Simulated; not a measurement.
**Is LiMo2 in the C11b ordering a stable metal?**

Question: is the lattice of LiMo2 in the C11b ordering stable, and if so, what are its coupling constant and resistivity?

Calculated with an electronic-structure code; DFT PBE, scalar-relativistic, plane waves, PAW.

The structure was built from a prototype and need not be the compound's stable phase.

### Step 1. The starting structure

It takes space group I4/mmm (No. 139, tetragonal). The conventional cell has a = 3.271 Å, b = 3.271 Å, c = 9.814 Å, α = 90.00°, β = 90.00°, γ = 90.00°. Nearest to Li lie 8 Mo at 2.83 Å. Nearest to Mo lie 4 Li at 2.83 Å and 4 Mo at 2.83 Å. Farther neighbours are not listed.

### Step 2. Rough relaxation

The start is far from rest, so a relaxation with loose thresholds does the first part.

The input, input.yaml:

```yaml
crystal:
  lattice:
    - [3.27128, 0.0, 0.0]
    - [0.0, 3.27128, 0.0]
    - [1.63564, 1.63564, 4.90692]
  atoms:
    - { symbol: Li, position: [0.0, 0.0, 0.0] }
    - { symbol: Mo, position: [0.66666667, 0.66666667, 0.66666667] }
    - { symbol: Mo, position: [0.33333333, 0.33333333, 0.33333333] }
kpoints:
  mp_grid: { grid: [6, 6, 6] }
hamiltonian:
  xc: pbe
scf:
  occupations: { method: gaussian, width: 0.1 }
output:
  forces: true
  stress: true
  eigenvalues: true
relax:
  adjacent_minimum: "off"
  f_tol: 0.05
  max_steps: 80
  cell: { stress_tol: 0.5 }
```

Started as:

```console
$ dft run input.yaml --threads 4 --pin off --max-ram 8192MiB --backend cpu --events-out ev --progress --plain --runs-dir out
```

Numbers of over 12 decimals in the logs are rounded to 6 here.

The log of the run:

```text
The last accepted step is kept in <dir> (removed where the run ends without a failure and the disk answers)
Engine: dft, aarch64-unknown-linux-gnu
Pseudopotentials: kind: paw
Pseudopotential: Li, paw, valence charge 3, recommended cutoff 420 eV (normal), Li.paw
Pseudopotential: Mo, paw, valence charge 14, recommended cutoff 420 eV (normal), Mo.paw
Functional definition: PBE
  parameter kappa = 0.804
  parameter beta = 0.066725
  exchange = pbe_x(kappa = kappa, mu = beta*pi^2/3)
  correlation = pbe_c(beta = beta)
Crystal: 3 atoms, lattice volume = 52.510 Å³
Basis set: ecut = 420 eV, 997 PW (Γ), exchange–correlation on 48×48×80 points (8 copies of the dense FFT grid, shifted against one another)
Bands: 20, of which v1, the nominal top of the filled ones, is band 16 counted from 1 (15 counted from 0)
Symmetry: 16 space group operations
Space group: I4/mmm (ITA 139), of the structure as read, at distance tolerance 3.7e-5 Å
k-points: 30 of 216
Non-local potential: Li, projectors of the file, l = 0: 3, l = 1: 2, l = 2: 1
Non-local potential: Mo, projectors of the file, l = 0: 3, l = 1: 2, l = 2: 2, l = 3: 1
PAW form: soft (Blöchl's): semilocal exchange-correlation on the pseudo side does not see the compensation charge
PAW one-centre angular grid: Li, 110 points (default); XC on 64 Gauss nodes
PAW one-centre angular grid: Mo, 590 points (default); XC on 64 Gauss nodes
Initial density: superposition of atomic densities (neutral atoms: chi_scale 0, normalization atom), corrected by the library's trained network
Initial wavefunctions: pseudopotential atomic-orbital guess
Functional: x = pbe(κ = 0.804, μ = 0.219515), c = pbe(β = 0.066725)
SCF iter   1: F=—  HF=-10114.303421 eV  |F-HF|=—  |Δ(HF+E_count)|=         —  Δρ=1.03e-2  dr2=2.73e-2  ethr=1.77e-3  ⟨swp⟩=4.6  Hψ=2332  notcnv=0
preconditioner: auto → Kerker (q_TF=auto, 2.499 Å⁻¹)  [metal: Δε(μ)=0.004 eV  Ē_g=3.181 eV  σ=0.100 eV  W_gap=0.02  n_scr=10 (ndim 8)  ℏωp=18.5 eV  f_vac=0.000  D(μ)=8.58/eV (n_scr^D=148)]
SCF iter   2: F=—  HF=-10114.301593 eV  |F-HF|=—  |Δ(HF+E_count)|=   1.83e-3  Δρ=5.74e-3  dr2=8.58e-3  ethr=8.80e-5  ⟨swp⟩=1.6  Hψ=911  notcnv=0
SCF iter   3: F=—  HF=-10114.300616 eV  |F-HF|=—  |Δ(HF+E_count)|=   9.78e-4  Δρ=7.34e-4  dr2=3.21e-4  ethr=2.77e-5  ⟨swp⟩=2.4  Hψ=768  notcnv=0
SCF iter   4: F=—  HF=-10114.300606 eV  |F-HF|=—  |Δ(HF+E_count)|=   9.79e-6  Δρ=1.62e-4  dr2=1.35e-5  ethr=1.03e-6  ⟨swp⟩=1.8  Hψ=684  notcnv=0
SCF iter   5: F=—  HF=-10114.300609 eV  |F-HF|=—  |Δ(HF+E_count)|=   3.22e-6  Δρ=4.66e-5  dr2=1.61e-6  ethr=4.37e-8  ⟨swp⟩=2.6  Hψ=989  notcnv=0
SCF iter   6: F=-10114.300609 eV  HF=-10114.300609 eV  |F-HF|=2.11e-8  |Δ(HF+E_count)|=   1.97e-7  Δρ=1.24e-5  dr2=9.31e-8  ethr=3.23e-10  ⟨swp⟩=3.1  Hψ=2296  notcnv=0
the search or the solves at the SCF's close seem to have found levels that the self-consistency loop had missed (the run counts 1). By its estimate they hold under 1e-12 electrons; where the run keeps them, the occupations were computed again with them
SCF 1 converged in 6 iterations: F = -10114.300609 eV  dr2 = 9.31e-8
  greatest PAW one-centre occupation: 1.000 electrons in one spin orbital (limit 2), on the Li atom at site 0 (counted from 0), in its partial waves of l = 0
relax step   1: F+E_penalty+E_count = -10114.30060894 eV  Δ(F+E_penalty+E_count) = +0.000e0 eV  max|allowed force component| = 2.460e0 eV/Å  Δτ_max = 0.0000 Å  P = -18.880 GPa  Ω = 52.510 Å³  (6 SCF iters, dr2 threshold 1.00e-7 eV, accepted)
Crystal: 3 atoms, lattice volume = 47.883 Å³
Basis set: ecut = 420 eV, 955 PW (Γ), exchange–correlation on 48×48×80 points (8 copies of the dense FFT grid, shifted against one another)
Initial density: handed on by an earlier stage of this run
Initial wavefunctions: those handed on with the density
iter 1 solved again at ethr=4.17e-4 eV; its pass at ethr=3.10e-3 eV (dr2=1.29e-1 eV) is discarded
SCF iter   1: F=—  HF=-10115.215079 eV  |F-HF|=—  |Δ(HF+E_count)|=         —  Δρ=1.88e-2  dr2=1.28e-1  ethr=4.17e-4  ⟨swp⟩=1.0  Hψ=3230  notcnv=0
preconditioner: auto → Kerker (q_TF=auto, 2.538 Å⁻¹)  [metal: Δε(μ)=0.043 eV  Ē_g=3.976 eV  σ=0.100 eV  W_gap=0.24  n_scr=10 (ndim 8)  ℏωp=19.3 eV  f_vac=0.000  D(μ)=6.13/eV (n_scr^D=86)]
SCF iter   2: F=—  HF=-10115.206811 eV  |F-HF|=—  |Δ(HF+E_count)|=   8.27e-3  Δρ=1.11e-2  dr2=5.28e-2  ethr=4.12e-4  ⟨swp⟩=1.0  Hψ=600  notcnv=0
SCF iter   3: F=—  HF=-10115.200882 eV  |F-HF|=—  |Δ(HF+E_count)|=   5.93e-3  Δρ=1.39e-3  dr2=1.57e-3  ethr=1.70e-4  ⟨swp⟩=1.8  Hψ=655  notcnv=0
SCF iter   4: F=—  HF=-10115.200727 eV  |F-HF|=—  |Δ(HF+E_count)|=   1.55e-4  Δρ=3.73e-4  dr2=6.39e-5  ethr=5.07e-6  ⟨swp⟩=2.0  Hψ=778  notcnv=0
SCF iter   5: F=—  HF=-10115.200736 eV  |F-HF|=—  |Δ(HF+E_count)|=   9.54e-6  Δρ=8.31e-5  dr2=4.26e-6  ethr=2.06e-7  ⟨swp⟩=2.0  Hψ=869  notcnv=0
SCF iter   6: F=-10115.200735 eV  HF=-10115.200735 eV  |F-HF|=9.67e-9  |Δ(HF+E_count)|=   6.58e-7  Δρ=1.54e-5  dr2=1.08e-7  ethr=9.68e-10  ⟨swp⟩=3.1  Hψ=2651  notcnv=0
SCF 2 converged in 6 iterations: F = -10115.200735 eV  dr2 = 1.08e-7
relax step   2: F+E_penalty+E_count = -10115.20073546 eV  Δ(F+E_penalty+E_count) = -9.001e-1 eV  max|allowed force component| = 4.989e-1 eV/Å  Δτ_max = 0.1518 Å  P = -2.538 GPa  Ω = 47.883 Å³  energy of the carried Pulay correction = +7.015e-4 eV  (6 SCF iters, dr2 threshold 3.00e-7 eV, accepted)
Crystal: 3 atoms, lattice volume = 47.614 Å³
iter 1 solved again at ethr=6.32e-5 eV; its pass at ethr=3.10e-3 eV (dr2=1.96e-2 eV) is discarded
SCF iter   1: F=—  HF=-10115.267733 eV  |F-HF|=—  |Δ(HF+E_count)|=         —  Δρ=9.39e-3  dr2=1.94e-2  ethr=6.32e-5  ⟨swp⟩=1.3  Hψ=3528  notcnv=0
preconditioner: auto → Kerker (q_TF=auto, 2.540 Å⁻¹)  [metal: Δε(μ)=0.035 eV  Ē_g=4.050 eV  σ=0.100 eV  W_gap=0.19  n_scr=10 (ndim 8)  ℏωp=19.4 eV  f_vac=0.000  D(μ)=4.52/eV (n_scr^D=60)]
SCF iter   2: F=—  HF=-10115.265979 eV  |F-HF|=—  |Δ(HF+E_count)|=   1.75e-3  Δρ=5.38e-3  dr2=6.83e-3  ethr=6.27e-5  ⟨swp⟩=1.0  Hψ=600  notcnv=0
SCF iter   3: F=—  HF=-10115.265202 eV  |F-HF|=—  |Δ(HF+E_count)|=   7.77e-4  Δρ=4.67e-4  dr2=1.03e-4  ethr=2.20e-5  ⟨swp⟩=2.6  Hψ=823  notcnv=0
SCF iter   4: F=—  HF=-10115.265213 eV  |F-HF|=—  |Δ(HF+E_count)|=   1.10e-5  Δρ=1.11e-4  dr2=1.04e-5  ethr=3.33e-7  ⟨swp⟩=2.2  Hψ=877  notcnv=0
SCF iter   5: F=—  HF=-10115.265212 eV  |F-HF|=—  |Δ(HF+E_count)|=   1.07e-6  Δρ=2.80e-5  dr2=5.04e-7  ethr=3.34e-8  ⟨swp⟩=2.1  Hψ=759  notcnv=0
SCF iter   6: F=-10115.265212 eV  HF=-10115.265212 eV  |F-HF|=5.02e-9  |Δ(HF+E_count)|=   7.18e-8  Δρ=7.27e-6  dr2=2.76e-8  ethr=9.68e-10  ⟨swp⟩=5.0  Hψ=2556  notcnv=0
SCF 3 converged in 6 iterations: F = -10115.265212 eV  dr2 = 2.76e-8
relax step   3: F+E_penalty+E_count = -10115.26521175 eV  Δ(F+E_penalty+E_count) = -6.448e-2 eV  max|allowed force component| = 4.205e-1 eV/Å  Δτ_max = 0.0368 Å  P = -1.338 GPa  Ω = 47.614 Å³  energy of the carried Pulay correction = +7.441e-4 eV  (6 SCF iters, dr2 threshold 3.00e-7 eV, accepted)
[...]
relax step   4: F+E_penalty+E_count = -10115.33778546 eV  Δ(F+E_penalty+E_count) = -7.257e-2 eV  max|allowed force component| = 6.700e-1 eV/Å  Δτ_max = 0.0473 Å  P = -0.631 GPa  Ω = 45.914 Å³  energy of the carried Pulay correction = +1.020e-3 eV  (6 SCF iters, dr2 threshold 3.00e-7 eV, accepted)
[...]
relax step   5: F+E_penalty+E_count = -10115.40010283 eV  Δ(F+E_penalty+E_count) = -6.232e-2 eV  max|allowed force component| = 5.645e-1 eV/Å  Δτ_max = 0.0558 Å  P = +0.658 GPa  Ω = 44.292 Å³  energy of the carried Pulay correction = +1.292e-3 eV  (6 SCF iters, dr2 threshold 3.00e-7 eV, accepted)
[...]
relax step   6: F+E_penalty+E_count = -10115.43394665 eV  Δ(F+E_penalty+E_count) = -3.384e-2 eV  max|allowed force component| = 5.172e-3 eV/Å  Δτ_max = 0.0722 Å  P = +1.174 GPa  Ω = 43.346 Å³  energy of the carried Pulay correction = +1.455e-3 eV  (6 SCF iters, dr2 threshold 3.00e-7 eV, accepted)
[...]
relax step   7: F+E_penalty+E_count = -10115.43410100 eV  Δ(F+E_penalty+E_count) = -1.544e-4 eV  max|allowed force component| = 1.929e-3 eV/Å  Δτ_max = 0.0081 Å  P = -0.686 GPa  Ω = 43.923 Å³  energy of the carried Pulay correction = +1.355e-3 eV  (6 SCF iters, dr2 threshold 3.00e-7 eV, accepted)
[...]
relax step   8: F+E_penalty+E_count = -10115.43516221 eV  Δ(F+E_penalty+E_count) = -1.061e-3 eV  max|allowed force component| = 2.348e-3 eV/Å  Δτ_max = 0.0047 Å  P = -0.004 GPa  Ω = 43.689 Å³  energy of the carried Pulay correction = +1.396e-3 eV  (6 SCF iters, dr2 threshold 3.00e-7 eV, accepted)
Basis set: ecut = 420 eV, 865 PW (Γ), exchange–correlation on 48×48×64 points (8 copies of the dense FFT grid, shifted against one another)
Initial wavefunctions: pseudopotential atomic-orbital guess (no wavefunctions were taken with the density)
iter 1 solved again at ethr=6.41e-8 eV; its pass at ethr=3.10e-3 eV (dr2=1.99e-5 eV) is discarded
SCF iter   1: F=—  HF=-10115.434279 eV  |F-HF|=—  |Δ(HF+E_count)|=         —  Δρ=2.60e-4  dr2=3.26e-6  ethr=6.41e-8  ⟨swp⟩=3.0  Hψ=4016  notcnv=0
preconditioner: auto → Kerker (q_TF=auto, 2.577 Å⁻¹)  [metal: Δε(μ)=0.073 eV  Ē_g=4.133 eV  σ=0.100 eV  W_gap=0.38  n_scr=10 (ndim 8)  ℏωp=20.3 eV  f_vac=0.000  D(μ)=2.56/eV (n_scr^D=32)]
SCF iter   2: F=—  HF=-10115.434279 eV  |F-HF|=—  |Δ(HF+E_count)|=   2.97e-7  Δρ=1.36e-4  dr2=8.62e-7  ethr=1.05e-8  ⟨swp⟩=1.0  Hψ=616  notcnv=0
SCF iter   3: F=—  HF=-10115.434282 eV  |F-HF|=—  |Δ(HF+E_count)|=   3.05e-6  Δρ=6.39e-6  dr2=4.53e-9  ethr=2.78e-9  ⟨swp⟩=2.0  Hψ=1061  notcnv=0
iter 4 did not close the SCF: its close was put off for the readings that it lacked (scf_convergence_deferred on its scf_iter line)
SCF iter   4: F=-10115.434282 eV  HF=-10115.434282 eV  |F-HF|=1.09e-11  |Δ(HF+E_count)|=   3.89e-9  Δρ=6.99e-7  dr2=1.20e-10  ethr=1.46e-11  ⟨swp⟩=2.1  Hψ=826  notcnv=0
iter 5 did not close the SCF: its close was put off for the readings that it lacked (scf_convergence_deferred on its scf_iter line)
SCF iter   5: F=-10115.434282 eV  HF=-10115.434282 eV  |F-HF|=3.64e-12  |Δ(HF+E_count)|=  1.64e-11  Δρ=1.09e-7  dr2=3.79e-12  ethr=1.00e-12  ⟨swp⟩=1.3  Hψ=651  notcnv=0
SCF iter   6: F=-10115.434282 eV  HF=-10115.434282 eV  |F-HF|=0.00e0  |Δ(HF+E_count)|=  1.82e-12  Δρ=1.93e-8  dr2=1.29e-13  ethr=1.00e-12  ⟨swp⟩=1.0  Hψ=1320  notcnv=0
SCF 9 converged in 6 iterations: F = -10115.434282 eV  dr2 = 1.29e-13
relax step   9: F+E_penalty+E_count = -10115.43428214 eV  Δ(F+E_penalty+E_count) = +8.801e-4 eV  max|allowed force component| = 2.142e-3 eV/Å  Δτ_max = 0.0000 Å  P = -0.007 GPa  Ω = 43.689 Å³  stress off target by 7.27e-2 GPa  SCF on the basis re-selected at this cell (its energy is not comparable with the rows above)  (6 SCF iters)
basis re-selected at this cell: Δ(F+E_penalty+E_count) = +8.801e-4 eV, ΔP = -0.003 GPa vs the last step (what re-selecting the basis moved, of the pressure what is left beyond the Pulay correction that the steps carried, after the strain that the cell walked since its last selection, with what the two solves' SCF thresholds leave and, on support functions, any second-order correction that the steps lacked; it is no measure of the basis error at this ecutwfc). The dense FFT grid was sized anew with the basis: this SCF ran on 24×24×32 points, the steps before it on 24×24×40, so part of this shift can come from that change (see relax.cell in the input reference). [rest of the remark cut]
SCF converged after 6 iterations
Free energy (F): -10115.434282 eV
Harris-Foulkes:  -10115.434282 eV  (|F-HF|=0.00e0)
Internal energy: -10115.421503 eV  (E = F + TS)
E sigma→0 (E₀):  -10115.427893 eV
Entropy (-TS):   -0.012779 eV (-4.260 meV/atom)
Fermi energy:    15.413616 eV
--- Per-component energies (eV) ---
  E_band       = -297.116406
  E_kinetic    = 904.680909
  E_local      = -2120.622727  (includes V_loc(G=0)·N_el)
  E_nonlocal   = 255.252025
  E_hartree    = 717.864028
  E_xc         = -376.818688
  E_vxc        = -470.637336  (∫ρ·V_xc dr)
  E_paw        = -6424.309353  (= ΣΔE_a)
  E_vpaw       = -301.517465  (= ΣTr[D̂ρ^β])
  E_aug_tail   = 0.000133  (compensation charges beyond the density's cutoff)
  E_ewald      = -3071.467831
  E_smearing   = -0.012779  (= −TS)
  E_closure    = -0.000000  (closes the sum)
  Σ components = -10115.434282   (vs F -10115.434282, Δ=0.00e0)
--- Forces (eV/Å), atoms counted from 1 ---
  atom   1  Li     0.00000000    -0.00000000     0.00000000
  atom   2  Mo    -0.00000000     0.00000000    -0.00214243
  atom   3  Mo     0.00000000     0.00000000     0.00214243
  max |Σ_I F_I| component: 3.94e-31 eV/Å
--- Stress (GPa, compression-positive) ---
        0.025797      -0.000000       0.000000
       -0.000000       0.025797       0.000000
        0.000000       0.000000      -0.072658
  P = ⅓ Tr σ = -0.0070 GPa (-0.070 kbar)
--- Band table (eV; the first three rows and the last of 30) ---
  k-point 0: bands = [... 12 lower, 14.4955, 14.6138, 15.2442, 15.2442, 15.6211, 15.8865, 15.8865, 18.9047]
  k-point 1: bands = [... 12 lower, 14.5443, 14.6137, 14.9411, 14.9411, 15.9006, 16.3733, 16.3733, 18.8009]
  k-point 2: bands = [... 12 lower, 14.2058, 14.6220, 14.6220, 14.6480, 16.4466, 17.1890, 17.1890, 18.5898]
  k-point 29: bands = [... 12 lower, 12.9299, 14.4788, 15.1489, 15.3938, 17.6092, 17.8052, 17.9153, 18.1709]
--- Relaxed structure (8 steps of the walk, 8 accepted, 1 SCFs on fresh bases) ---
  F+E_penalty+E_count = -10115.43428214 eV   max|allowed force component| = 2.142e-3 eV/Å   (the final SCF, on the basis selected at the relaxed cell)
  cell:  # Å, volume = 43.6895 Å³
    - [3.310174, 0, 0.0]
    - [0, 3.310174, 0.0]
    - [1.655087, 1.655087, 3.987266]
  atoms:
    - { symbol: Li, position: [0, 0, 0.0] }
    - { symbol: Mo, position: [0.668366, 0.668366, 0.663267] }
    - { symbol: Mo, position: [0.331634, 0.331634, 0.336733] }
```

Elapsed: 4.8 s, on 4 threads of Arm Neoverse V2, shared host; peak memory 0.34 GiB; 16 s of CPU time.

The steps of the relaxation:

| step | energy less that of the first step (eV) | largest force component (eV/Å) | pressure (GPa) | volume (Å³) |
| --- | --- | --- | --- | --- |
| 1 | 0.0000 | 2.4599 | -18.88 | 52.51 |
| 2 | -0.9001 | 0.4989 | -2.54 | 47.88 |
| 3 | -0.9646 | 0.4205 | -1.34 | 47.61 |
| 4 | -1.0372 | 0.6700 | -0.63 | 45.91 |
| 5 | -1.0995 | 0.5645 | 0.66 | 44.29 |
| 6 | -1.1333 | 0.0052 | 1.17 | 43.35 |
| 7 | -1.1335 | 0.0019 | -0.69 | 43.92 |
| 8 | -1.1346 | 0.0023 | 0.00 | 43.69 |
| 9* | -1.1337 | 0.0021 | -0.01 | 43.69 |

Relaxation steps marked * repeat the geometry before them on a plane-wave basis chosen anew for their cell, so energy and pressure can jump there.

The run keeps the 16 symmetry operations that it works with, so distortions that break them were not tested.

| cell as run | before | after | change |
| --- | --- | --- | --- |
| a (Å) | 3.271 | 3.310 | +1.2 % |
| b (Å) | 3.271 | 3.310 | +1.2 % |
| c (Å) | 5.425 | 4.624 | -14.8 % |
| α (°) | 72.45 | 69.02 | -4.7 % |
| β (°) | 72.45 | 69.02 | -4.7 % |
| volume (Å³/atom) | 17.50 | 14.56 | -16.8 % |

The atoms that moved most (Å, as changes of fractional coordinates times the final cell):

| atom | dx | dy | dz | length |
| --- | --- | --- | --- | --- |
| Mo2 | 0.000 | 0.000 | -0.014 | 0.014 |
| Mo3 | 0.000 | 0.000 | 0.014 | 0.014 |

The relaxed structure:

```
Li Mo
1.0
     3.31017    0.00000    0.00000
     0.00000    3.31017    0.00000
     1.65509    1.65509    3.98727
Li Mo
1 2
Direct
  0.00000 0.00000 0.00000
  0.66837 0.66837 0.66327
  0.33163 0.33163 0.33673
```

This step gave:

| Quantity | Value |
| --- | --- |
| pressure | -0.007022 GPa |
| volume per atom | 14.56 Å³ |
| metallic on mesh | yes |
| gap on the k-mesh | 0 eV |

The largest force is now 0.0021 eV/Å and the largest stress component 0.073 GPa.

### Step 3. Relaxing cell and atoms

Lattice constant and positions set the bands and the force constants, so the cell is relaxed first.

input.yaml, the sections that differ from step 2:

```yaml
crystal:
  lattice:
    - [3.3101735502, 0.0, 0.0]
    - [0.0, 3.3101735502, 0.0]
    - [1.6550867751, 1.6550867751, 3.9872656823]
  atoms:
    - { symbol: Li, position: [0.0, 0.0, 0.0] }
    - { symbol: Mo, position: [0.6683664371, 0.6683664371, 0.6632671259] }
    - { symbol: Mo, position: [0.3316335629, 0.3316335629, 0.3367328741] }
kpoints:
  mp_grid: { grid: [10, 10, 10] }
relax:
  adjacent_minimum: "off"
  f_tol: 0.005
  max_steps: 80
  cell: { stress_tol: 0.05 }
# hamiltonian, scf, output: as in step 2
```

The log of the run:

```text
[the first part of the log is left out]
  E_vxc        = -470.548160  (∫ρ·V_xc dr)
  E_paw        = -6424.276788  (= ΣΔE_a)
  E_vpaw       = -301.461030  (= ΣTr[D̂ρ^β])
  E_aug_tail   = 0.000145  (compensation charges beyond the density's cutoff)
  E_ewald      = -3064.202120
  E_smearing   = -0.019860  (= −TS)
  E_closure    = -0.000000  (closes the sum)
  Σ components = -10115.433386   (vs F -10115.433386, Δ=0.00e0)
--- Forces (eV/Å), atoms counted from 1 ---
  atom   1  Li    -0.00000000    -0.00000000     0.00000000
[...]
0.000000       0.000826       0.000000
        0.000000       0.000000      -0.000951
  P = ⅓ Tr σ = 0.0002 GPa (0.002 kbar)
--- Band table (eV; the first three rows and the last of 102) ---
[...]
--- Relaxed structure (6 steps of the walk, 5 accepted, 1 SCFs on fresh bases) ---
[...]
cell:  # Å, volume = 43.8522 Å³
    - [3.302482, 0, 0.0]
    - [0, 3.302482, 0.0]
    - [1.651241, 1.651241, 4.020784]
  atoms:
    - { symbol: Li, position: [0, 0, 0] }
    - { symbol: Mo, position: [0.669492, 0.669492, 0.661015] }
    - { symbol: Mo, position: [0.330508, 0.330508, 0.338985] }
```

The job ended after 8.2 s (4 threads; peak memory 0.38 GiB; 30 s of CPU time).

The steps of the relaxation:

| step | energy less that of the first step (eV) | largest force component (eV/Å) | pressure (GPa) | volume (Å³) |
| --- | --- | --- | --- | --- |
| 1 | 0.0000 | 0.0610 | 0.21 | 43.69 |
| 2 | -0.0011 | 0.0467 | -0.04 | 43.80 |
| 3 | -0.0011 | 0.0690 | 0.64 | 43.72 |
| 4 | -0.0014 | 0.0102 | -0.03 | 43.84 |
| 5 | -0.0015 | 0.0003 | 0.05 | 43.84 |
| 6 | -0.0015 | 0.0001 | 0.00 | 43.85 |
| 7 | -0.0016 | 0.0001 | 0.00 | 43.85 |

The log counts 1 steps on a newly chosen plane-wave basis, not all of them marked here; energy and pressure can jump at such steps. Relaxation step 3 was tried and not accepted.

| conventional cell, symmetrised | before | after | change |
| --- | --- | --- | --- |
| a (Å) | 3.310 | 3.302 | -0.2 % |
| b (Å) | 3.310 | 3.302 | -0.2 % |
| c (Å) | 7.975 | 8.042 | +0.8 % |
| volume (Å³/atom) | 14.56 | 14.62 | +0.4 % |

Final coordinates:

```xyz
3
Lattice="3.3025 0.0000 0.0000 0.0000 3.3025 0.0000 1.6512 1.6512 4.0208" Properties=species:S:1:pos:R:3 pbc="T T T"
Li    0.0000    0.0000    0.0000
Mo    3.3025    3.3025    2.6578
Mo    1.6512    1.6512    1.3630
```

This step gave:

```
pressure        : 2.34e-4 GPa
volume per atom : 14.62 Å³
```

The largest force is now 8.1e-5 eV/Å and the largest stress component 9.5e-4 GPa.

[end of part 1 of 3]

[Logs are printed without paths, hosts, clocks, repeated set-up lines and the standing remarks that a program may print on its own settings, such as how far it seeks lower states.]

[Hosts, paths, dates, database ids (printed as entryN), source tags and the programs' standing remarks are cut or masked in the printed files.]
